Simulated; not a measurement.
## Band gap of PtSe2/PtSe2 (1T multilayer) from density functionals to GW

Wanted: a ladder of band gaps for PtSe2/PtSe2 (1T multilayer), from density functionals to G0W0.

Program: an electronic-structure code. Level of theory: density functionals, hybrids and G0W0, plane waves, PAW. Results are calculated unless marked as measured.

## 1. Set-up

The cell holds 6 atoms: 2 Pt and 4 Se. Its edges and angles: a = 3.708 Å, b = 3.708 Å, c = 37.900 Å, α = 90.0°, β = 90.0°, γ = 120.0°. Regions: layer 1 (PtSe2), 3 atoms (1 Pt and 2 Se); layer 2 (PtSe2), 3 atoms (1 Pt and 2 Se). Vacuum lies along c.

The structure was relaxed with LDA. The runs that relaxed it are not among those shown. Spin-orbit coupling is left out unless a step names it. The default PAW set here is soft_2. Its files were made with PBE. The Coulomb interaction is cut off across the vacuum.

## 2. LDA on the 6×6×1 mesh

Levels along a band path and on the mesh show where this functional puts the band edges.

This step: DFT, LDA, plane waves, PAW.

The input, input.yaml:

```yaml
crystal:
  lattice:
    - [3.707607627, 0.0, 0.0]
    - [-1.8538038135, 3.2108823923, 0.0]
    - [0.0, 0.0, 37.9]
  atoms:
    - { symbol: Pt, position: [0.0, 0.0, 0.4372229916] }
    - { symbol: Se, position: [0.3333333333, 0.6666666667, 0.4704686262] }
    - { symbol: Se, position: [0.6666666667, 0.3333333333, 0.4032455286] }
    - { symbol: Pt, position: [0.0, 0.0, 0.5627770084] }
    - { symbol: Se, position: [0.3333333333, 0.6666666667, 0.5967544714] }
    - { symbol: Se, position: [0.6666666667, 0.3333333333, 0.5295313738] }
  periodic: [true, true, false]
kpoints:
  mp_grid: { grid: [6, 6, 1] }
  band_path:
    path:
      - [0, 0, 0]
      - [0.5, 0, 0]
      - [0.3333333333333, 0.3333333333333, 0]
      - [0, 0, 0]
    npoints: 10
hamiltonian:
  xc: lda
scf:
  occupations: { method: fermi_dirac, width: 0.02 }
  n_extra_bands: 6
output:
  eigenvalues: true
  forces: true
  stress: true
  write_density: true
  write_potential: true
  elf: true
  volumetric_format: npy
```

The run is started by

```bash
$ dft run input.yaml --threads 3 --pin off --max-ram 92160MiB --backend cuda --events-out ev --progress --plain --runs-dir out --devices 1 --max-vram 13GiB
```

Numbers of over 12 decimals in the logs are rounded to 6 here.

The log of the run:

```text
scf.n_extra_bands = 6 over 50 filled bands (N_el = 100.0): the run solves 56 bands
GPUs: using 1 of 1 available (devices: 1).
Engine: dft, x86_64-unknown-linux-gnu
Pseudopotentials: kind: paw
Pseudopotential: Pt, paw, valence charge 18, recommended cutoff 420 eV (normal), Pt.paw
Pseudopotential: Se, paw, valence charge 16, recommended cutoff 420 eV (normal), Se.paw
Functional definition: SPW92
  exchange = slater_x
  correlation = pw_c
device memory: the entry about to start is reckoned to put 5.9 GiB on a device that reports 47.8 GiB free (of which the cap on the GPU budget leaves the run 13.0 GiB)
GPU FFT provider: cuFFT
GPU libraries: cuBLAS 13.8.2, cuFFT 12.4.0, cuSOLVER 12.3.4
Crystal: 6 atoms, lattice volume = 451.188 Å³
Basis set: ecut = 420 eV, 8827 PW (Γ)
Bands: 56, of which v1, the nominal top of the filled ones, is band 50 counted from 1 (49 counted from 0)
Symmetry: 12 space group operations
Space group: P-3m1 (ITA 164), of the structure as read, at distance tolerance 7.7e-5 Å
k-points: 7 of 36
Non-local potential: Pt, projectors of the file, l = 0: 3, l = 1: 2, l = 2: 2, l = 3: 1
Non-local potential: Se, projectors of the file, l = 0: 2, l = 1: 2, l = 2: 3, l = 3: 1
PAW form: soft (Blöchl's): semilocal exchange-correlation on the pseudo side does not see the compensation charge
PAW frozen core: Pt, regenerated for the run's functional, and the local potential with it (the file was generated under x = pbe(κ = 0.804, μ = 0.219515), c = pbe(β = 0.066725))
PAW frozen core: Se, regenerated for the run's functional, and the local potential with it (the file was generated under x = pbe(κ = 0.804, μ = 0.219515), c = pbe(β = 0.066725))
PAW one-centre angular grid: Pt, 590 points (default); XC on 64 Gauss nodes
PAW one-centre angular grid: Se, 590 points (default); XC on 64 Gauss nodes
Initial density: superposition of atomic densities (neutral atoms: chi_scale 0, normalization atom), corrected by the library's trained network
Initial wavefunctions: pseudopotential atomic-orbital guess
GPU buffer pool allocated for 160000 grid points (all kernels)
GPU transforms: local potential and band sums: pruned to the plane-wave sphere, on 25×25×256
Functional: x = slater, c = lda
SCF iter   1: F=—  HF=-46025.308550 eV  |F-HF|=—  |Δ(HF+E_count)|=         —  Δρ=3.03e-3  dr2=8.88e-2  ethr=1.77e-3  ⟨swp⟩=14.3  Hψ=2306  notcnv=0
preconditioner: auto → Resta (q_TF=auto, 2.122 Å⁻¹)  ε∞=2.9  [insulator: Δε(μ)=0.693 eV  Ē_g=8.337 eV  σ=0.020 eV  W_gap=1.00  n_scr=78 (ndim 8)  ℏωp=11.6 eV  f_vac=0.721  D(μ)=0.00/eV (n_scr^D=0)  ε∞_Penn≈2.9  vacuum switching on, ρ_ref=5.0e-3 e/Å³]
SCF iter   2: F=—  HF=-46025.294577 eV  |F-HF|=—  |Δ(HF+E_count)|=   1.40e-2  Δρ=2.15e-3  dr2=1.04e-1  ethr=8.88e-5  ⟨swp⟩=4.6  Hψ=1016  notcnv=0  defer=9
SCF iter   3: F=—  HF=-46025.285677 eV  |F-HF|=—  |Δ(HF+E_count)|=   8.90e-3  Δρ=9.85e-4  dr2=7.80e-3  ethr=8.88e-5  ⟨swp⟩=3.1  Hψ=558  notcnv=0  defer=9
SCF iter   4: F=—  HF=-46025.285569 eV  |F-HF|=—  |Δ(HF+E_count)|=   1.08e-4  Δρ=5.13e-4  dr2=1.52e-3  ethr=7.80e-6  ⟨swp⟩=3.0  Hψ=665  notcnv=0  defer=9
SCF iter   5: F=—  HF=-46025.285331 eV  |F-HF|=—  |Δ(HF+E_count)|=   2.37e-4  Δρ=1.39e-4  dr2=4.85e-5  ethr=1.52e-6  ⟨swp⟩=3.0  Hψ=614  notcnv=0  defer=9
SCF iter   6: F=—  HF=-46025.285540 eV  |F-HF|=—  |Δ(HF+E_count)|=   2.09e-4  Δρ=2.82e-5  dr2=3.00e-6  ethr=4.85e-8  ⟨swp⟩=3.1  Hψ=846  notcnv=0  defer=9
SCF iter   7: F=—  HF=-46025.285541 eV  |F-HF|=—  |Δ(HF+E_count)|=   3.99e-7  Δρ=9.12e-6  dr2=3.85e-7  ethr=3.00e-9  ⟨swp⟩=3.0  Hψ=842  notcnv=0  defer=9
SCF iter   8: F=-46025.285541 eV  HF=-46025.285541 eV  |F-HF|=1.18e-8  |Δ(HF+E_count)|=   1.91e-7  Δρ=2.94e-6  dr2=5.90e-8  ethr=1.00e-10  ⟨swp⟩=23.7  Hψ=4408  notcnv=0
SCF 1 converged in 8 iterations: F = -46025.285541 eV  dr2 = 5.90e-8
[...]
device memory: the entry about to start is reckoned to put 4.2 GiB on a device that reports 42.6 GiB free (of which the cap on the GPU budget leaves the run 13.0 GiB)
NSCF: frozen V_eff on 31 k-points
WARN: The output density's exchange-correlation potential varies sharply where the density is thin. Do not read a vacuum level from v_tot or v_xc, or from such a field of the output density. On a cell that repeats whose density bears no net charge and no dipole along the vacuum's axis use v_es (v_loc + v_h of the components); under efield.dipole_correction with no amplitude use v_es + v_field, which holds any externa [...]
SCF converged after 8 iterations
Free energy (F): -46025.285541 eV
Harris-Foulkes:  -46025.285541 eV  (|F-HF|=1.18e-8)
Internal energy: -46025.285541 eV  (E = F + TS)
E sigma→0 (E₀):  -46025.285541 eV
Entropy (-TS):   -0.000000 eV (-0.000 meV/atom)
Fermi energy:    -4.930615 eV
--- Per-component energies (eV) ---
  E_band       = -3745.518064
  E_kinetic    = 1755.489927
  E_local      = -502707.988685  (includes V_loc(G=0)·N_el)
  E_nonlocal   = -1940.012366
  E_hartree    = 249945.406680
  E_xc         = -936.875591
  E_vxc        = -1001.741445  (∫ρ·V_xc dr)
  E_paw        = -25666.234958  (= ΣΔE_a)
  E_vpaw       = 257.854769  (= ΣTr[D̂ρ^β])
  E_aug_tail   = -0.002048  (compensation charges beyond the density's cutoff)
  E_ewald      = 233515.134311
  E_core_change = 9.797188  (= ΣΔE_core)
  E_smearing   = -0.000000  (= −TS)
  E_closure    = 0.000000  (closes the sum)
  Σ components = -46025.285541   (vs F -46025.285541, Δ=0.00e0)
--- Forces (eV/Å), atoms counted from 1 ---
  atom   1  Pt     0.00000000     0.00000000    -0.00465263
  atom   2  Se     0.00000000     0.00000000     0.00125371
  atom   3  Se    -0.00000000    -0.00000000     0.00078154
  atom   4  Pt     0.00000000    -0.00000000     0.00465263
  atom   5  Se    -0.00000000     0.00000000    -0.00078154
  atom   6  Se     0.00000000    -0.00000000    -0.00125371
  max |Σ_I F_I| component: 1.04e-17 eV/Å
--- 2D stress c σ (N/m, compression-positive) ---
        0.002860      -0.000000       0.000000
       -0.000000       0.002860       0.000000
        0.000000       0.000000       0.000000
  P = ½ c Tr σ = 0.0029 N/m
--- Band table (eV; the first three rows and the last of 7) ---
  k-point 0: bands = [... 46 lower, -6.3817, -5.9793, -5.9793, -5.2287, -3.3238, -3.3238, -2.6763, -2.6763, ... 2 higher]
  k-point 1: bands = [... 46 lower, -6.4308, -6.1208, -6.0140, -5.3949, -4.1478, -3.7808, -3.7122, -2.9234, ... 2 higher]
  k-point 2: bands = [... 46 lower, -7.1796, -6.9896, -6.7790, -5.9648, -4.5409, -3.8055, -3.5273, -2.8938, ... 2 higher]
  k-point 6: bands = [... 46 lower, -7.3044, -7.3044, -6.8052, -6.8052, -4.6035, -4.6035, -3.2884, -3.2884, ... 2 higher]
```

The job ended after 16 s (1 × NVIDIA H100 80GB HBM3 (shared by 6 runs) with 3 threads of AMD EPYC 7R13 (Zen 3), shared host; peak memory 1 GiB; 19 s of CPU time).

Numbers from this step:

* filled bands: 50
* gap: 0.1466 eV
* valence top at: k = (0.100, 0.000, 0.000)
* conduction bottom at: k = (0.250, 0.000, 0.000)
* least direct gap: 0.7458 eV
* cell height: 37.9 Å
* thickness between outer atoms: 7.334 Å
* ionisation potential (top face): 4.945 eV
* electron affinity (top face): 4.798 eV

Over mesh and path the gap is 0.147 eV, from k = (0.100, 0.000, 0.000) to k = (0.250, 0.000, 0.000). The least direct gap found is 0.746 eV, at k = (0.100, 0.100, 0.000). The program's warnings for this run: xc potential rough in thin density.

## 3. LDA+SOC on the 6×6×1 mesh

This run has two-component orbitals with spin-orbit coupling.

This step: DFT, LDA with spin-orbit coupling, plane waves, PAW.

input.yaml, the sections that differ from step 2:

```yaml
kpoints:
  mp_grid: { grid: [6, 6, 1] }
  band_path:
    path:
      - [0.0, 0.0, 0.0]
      - [0.5, 0.0, 0.0]
      - [0.3333333333, 0.3333333333, 0.0]
      - [0.1, 0.0, 0.0]
      - [0.25, 0.0, 0.0]
      - [0.1, 0.1, 0.0]
    npoints: 1
scf:
  occupations: { method: fermi_dirac, width: 0.02 }
  n_extra_bands: 12
magnetization:
  noncollinear: true
  spin_orbit: true
output:
  eigenvalues: true
  forces: true
  stress: true
# crystal, hamiltonian: as in step 2
```

The log of the run:

```text
[...]
GPUs: using 1 of 1 available (devices: 1).
[...]
non-collinear run that drives no moment, with spin-orbit: no starting moment large enough to seed its density (crystal.atoms[].spin), no starting occupations that ask for one, no magnetisation constraint and no magnetic field, so the semilocal B_xc is pinned to zero
[...]
GPU FFT provider: cuFFT
GPU libraries: cuBLAS 13.8.2, cuFFT 12.4.0, cuSOLVER 12.3.4
Crystal: 6 atoms, lattice volume = 451.188 Å³
Basis set: ecut = 420 eV, 8827 PW (Γ)
Bands: 112, of which v1, the nominal top of the filled ones, is band 100 counted from 1 (99 counted from 0)
Symmetry: 12 space group operations + 12 with time reversal
[...]
k-points: 7 of 36
Projection manifold: j_resolved (fully-relativistic pseudo-atomic orbitals)
[...]
atom   2  Se     0.00000000     0.00000000     0.00815995
  atom   3  Se     0.00000000    -0.00000000    -0.00849210
  atom   4  Pt     0.00000000    -0.00000000     0.02071697
  atom   5  Se     0.00000000     0.00000000     0.00849210
  atom   6  Se    -0.00000000    -0.00000000    -0.00815995
  max |Σ_I F_I| component: 5.78e-18 eV/Å
--- 2D stress c σ (N/m, compression-positive) ---
        0.026867       0.000000       0.000000
        0.000000       0.026867       0.000000
        0.000000       0.000000       0.000000
  P = ½ c Tr σ = 0.0269 N/m
--- Band table (eV; the first three rows and the last of 7) ---
  k-point 0: bands = [... 96 lower, -5.7563, -5.7563, -5.1898, -5.1898, -3.3585, -3.3585, -3.2901, -3.2901, ... 8 higher]
  k-point 1: bands = [... 96 lower, -5.9849, -5.9849, -5.3479, -5.3479, -4.1414, -4.1414, -3.8096, -3.8096, ... 8 higher]
  k-point 2: bands = [... 96 lower, -6.7215, -6.7215, -5.9074, -5.9074, -4.5150, -4.5150, -3.8028, -3.8028, ... 8 higher]
  k-point 6: bands = [... 96 lower, -6.8725, -6.8725, -6.7212, -6.7212, -4.6190, -4.6190, -4.5427, -4.5427, ... 8 higher]
[key lines of the parts left out:]
SCF converged after 10 iterations
Magnetization: |M| = 0.0000 μB,  M = (+0.0000, +0.0000, +0.0000) μB
Free energy (F): -46092.408053 eV
Fermi energy:    -4.911686 eV
```

Run time: 15 s. Hardware: 1 × NVIDIA H100 80GB HBM3 (shared by 6 runs) with 3 threads; peak memory 1.3 GiB; 15 s of CPU time.

This step gave:

| Quantity | Value |
| --- | --- |
| gap | 0.1614 eV |
| valence top at | k = (0.100, 0.000, 0.000) |
| conduction bottom at | k = (0.250, 0.000, 0.000) |
| least direct gap | 0.7346 eV |
| cell height | 37.9 Å |
| thickness between outer atoms | 7.334 Å |
| ionisation potential (top face) | 4.925 eV |
| electron affinity (top face) | 4.763 eV |

Over mesh and listed points the gap is 0.161 eV, from k = (0.100, 0.000, 0.000) to k = (0.250, 0.000, 0.000). The least direct gap found is 0.735 eV, at k = (0.100, 0.100, 0.000). LDA+SOC against LDA: 0.161 − 0.147 = +0.014 eV, with the same mesh, set of files (read in its fully relativistic form for the spin-orbit run) and cutoff, and both edges at the same k points. The spin-orbit run sees mesh and listed points alone, so its gap is an upper bound: the coupling can move an edge off these points, and the change over the zone, its sign included where it is small, is not known.

## 4. HSE06 on the 6×6×1 mesh

HSE06 mixes in a quarter of exact exchange at short range.

This step: DFT, HSE06, plane waves, PAW.

Edit input.yaml of step 3 so:

```diff
@@ -25,12 +25,7 @@
 hamiltonian:
-  xc: lda
+  xc: hse06
 scf:
-  occupations: { method: fermi_dirac, width: 0.02 }
-  n_extra_bands: 12
-magnetization:
-  noncollinear: true
-  spin_orbit: true
+  occupations: { method: fixed }
+  n_extra_bands: 6
 output:
   eigenvalues: true
-  forces: true
-  stress: true
```

The log of the run:

```text
[...]
GPUs: using 1 of 1 available (devices: 1).
[...]
davidson cushion auto → on  (no smearing: the cushion is to keep the highest requested band from converging to the state above it; pin scf.eigensolver.cushion to override)
[...]
GPU FFT provider: cuFFT
GPU libraries: cuBLAS 13.8.2, cuFFT 12.4.0, cuSOLVER 12.3.4
Crystal: 6 atoms, lattice volume = 451.188 Å³
Basis set: ecut = 420 eV, 8827 PW (Γ)
[...]
k-point 0: bands = [... 46 lower, -6.6238, -6.2020, -6.2020, -5.1998, -2.9487, -2.9487, -2.1943, -2.1943, ... 2 higher]
  k-point 1: bands = [... 46 lower, -6.8204, -6.4389, -6.3216, -5.5072, -3.7799, -3.3918, -3.3267, -2.4262, ... 2 higher]
  k-point 2: bands = [... 46 lower, -7.7924, -7.4620, -7.2401, -6.2083, -4.1532, -3.4069, -3.0323, -2.3686, ... 2 higher]
  k-point 6: bands = [... 46 lower, -8.0898, -8.0898, -7.4436, -7.4436, -4.1813, -4.1813, -2.7608, -2.7608, ... 2 higher]
  the weakly bound empty levels are not read free of the cell's end (exact_exchange)
[key lines of the parts left out:]
Free energy (F): -46935.057359 eV
Fermi energy:    -5.199799 eV
```

Elapsed: 63 s, on 1 × NVIDIA H100 80GB HBM3 (shared by 6 runs) with 3 threads; peak memory 2 GiB; 79 s of CPU time.

This step gave:

```
gap                             : 0.5971 eV
valence top at                  : k = (0.100, 0.000, 0.000)
conduction bottom at            : k = (0.250, 0.000, 0.000)
least direct gap                : 1.237 eV
ionisation potential (top face) : 5.013 eV
electron affinity (top face)    : 4.416 eV
exact-exchange fraction         : 0.25
```

Over mesh and listed points the gap is 0.597 eV, from k = (0.100, 0.000, 0.000) to k = (0.250, 0.000, 0.000). The least direct gap found is 1.237 eV, at k = (0.100, 0.100, 0.000). On the 6×6×1 mesh alone the same run gives 1.019 eV, so that mesh misses an edge of HSE06: 1.019 − 0.597 = +0.422 eV. HSE06 against LDA: 0.597 − 0.147 = +0.450 eV. The runs also differ in occupations, so how much of this comes from the functional alone is not known.

## 5. G0W0@LDA, 6×6×1 mesh, 600 empty bands, screening to 70 eV

G0W0 replaces the xc potential by a self-energy built once from the orbitals of the start. Levels are corrected in the window of bands that the input names, at points of the mesh.

This step: G0W0 on LDA, plane waves, PAW.

Edit input.yaml of step 4 so:

```diff
@@ -15,17 +15,12 @@
   mp_grid: { grid: [6, 6, 1] }
-  band_path:
-    path:
-      - [0.0, 0.0, 0.0]
-      - [0.5, 0.0, 0.0]
-      - [0.3333333333, 0.3333333333, 0.0]
-      - [0.1, 0.0, 0.0]
-      - [0.25, 0.0, 0.0]
-      - [0.1, 0.1, 0.0]
-    npoints: 1
 hamiltonian:
-  xc: hse06
+  xc: lda
 scf:
   occupations: { method: fixed }
-  n_extra_bands: 6
-output:
-  eigenvalues: true
+  convergence: { dr2_threshold: 1.0e-10 }
+gw:
+  n_empty_bands: 600
+  ecut_chi: 70.0
+  qp_bands: [v2, c2]
+  qp_kpoints: band_edges
+  screening: { model: contour_deformation }
```

The log of the run:

```text
GPUs: using 1 of 1 available (devices: 1).
[...]
GPU FFT provider: cuFFT
GPU libraries: cuBLAS 13.8.2, cuFFT 12.4.0, cuSOLVER 12.3.4
Crystal: 6 atoms, lattice volume = 451.188 Å³
Basis set: ecut = 420 eV, 8827 PW (Γ)
Bands: 60, of which v1, the nominal top of the filled ones, is band 50 counted from 1 (49 counted from 0)
Symmetry: 12 space group operations
[...]
k-points: 7 of 36
[...]
1    52     -3.7809   -15.7034    -2.7209   -19.0428  0.7249    -3.1438    -3.1624  root
[...]
6    49     -6.8053   -24.0652     3.0374   -21.0460  0.6962    -6.7871    -6.7871  root
     6    50     -6.8053   -24.0652     3.0374   -21.0460  0.6962    -6.7871    -6.7871  root
     6    51     -4.6036   -17.0409    -2.7908   -20.5091  0.7237    -3.9067    -3.9262  root
     6    52     -4.6036   -17.0409    -2.7908   -20.5091  0.7237    -3.9067    -3.9262  root
[key lines of the parts left out:]
SCF converged after 13 iterations
Free energy (F): -46025.285541 eV
Fermi energy:    -5.228764 eV
```

Run time: 78 s. Hardware: 1 × NVIDIA H100 80GB HBM3 (shared by 6 runs) with 3 threads; peak memory 2.4 GiB; 2 min of CPU time.

Numbers from this step:

| Property | Result |
| --- | --- |
| bands summed | 650 |
| plane waves in the screening matrix | 645 |
| G0W0 gap over the corrected points | 1.151 eV |
| k of the valence top | 0, 0, 0 |
| k of the conduction bottom | 0.3333, 0.3333, 0 |
| starting gap on the mesh | 0.6251 eV |
| Z at the valence top | 0.7308 |
| Z at the conduction bottom | 0.7237 |
| least direct G0W0 gap over the corrected points | 1.701 eV |

Over 6 of 7 irreducible mesh points the G0W0 gap is 1.151 eV, from k = Γ to k = (0.333, 0.333, 0.000). The LDA gap of this run on the mesh is 0.625 eV. The two states that bound the G0W0 gap lie that far apart at the start, so the correction of the gap is 1.151 − 0.625 = +0.526 eV.

(Part 1 of 2 ends here.)

[Paths, hosts, dates, memory and timing lines, banners, echoed tables and standing remarks are left out of the program output.]

[Logs are printed without paths, hosts, clocks, repeated set-up lines and the standing remarks that a program may print on its own settings, such as how far it seeks lower states.]

[Runs of the session that timed out or met a known fault of the program may be left out.]

[Cells called generated may have been cut or substituted from an entry of the Crystallography Open Database or the Materials Project.]

[Hosts, paths, dates, database ids (printed as entryN), source tags and the programs' standing remarks are cut or masked in the printed files.]
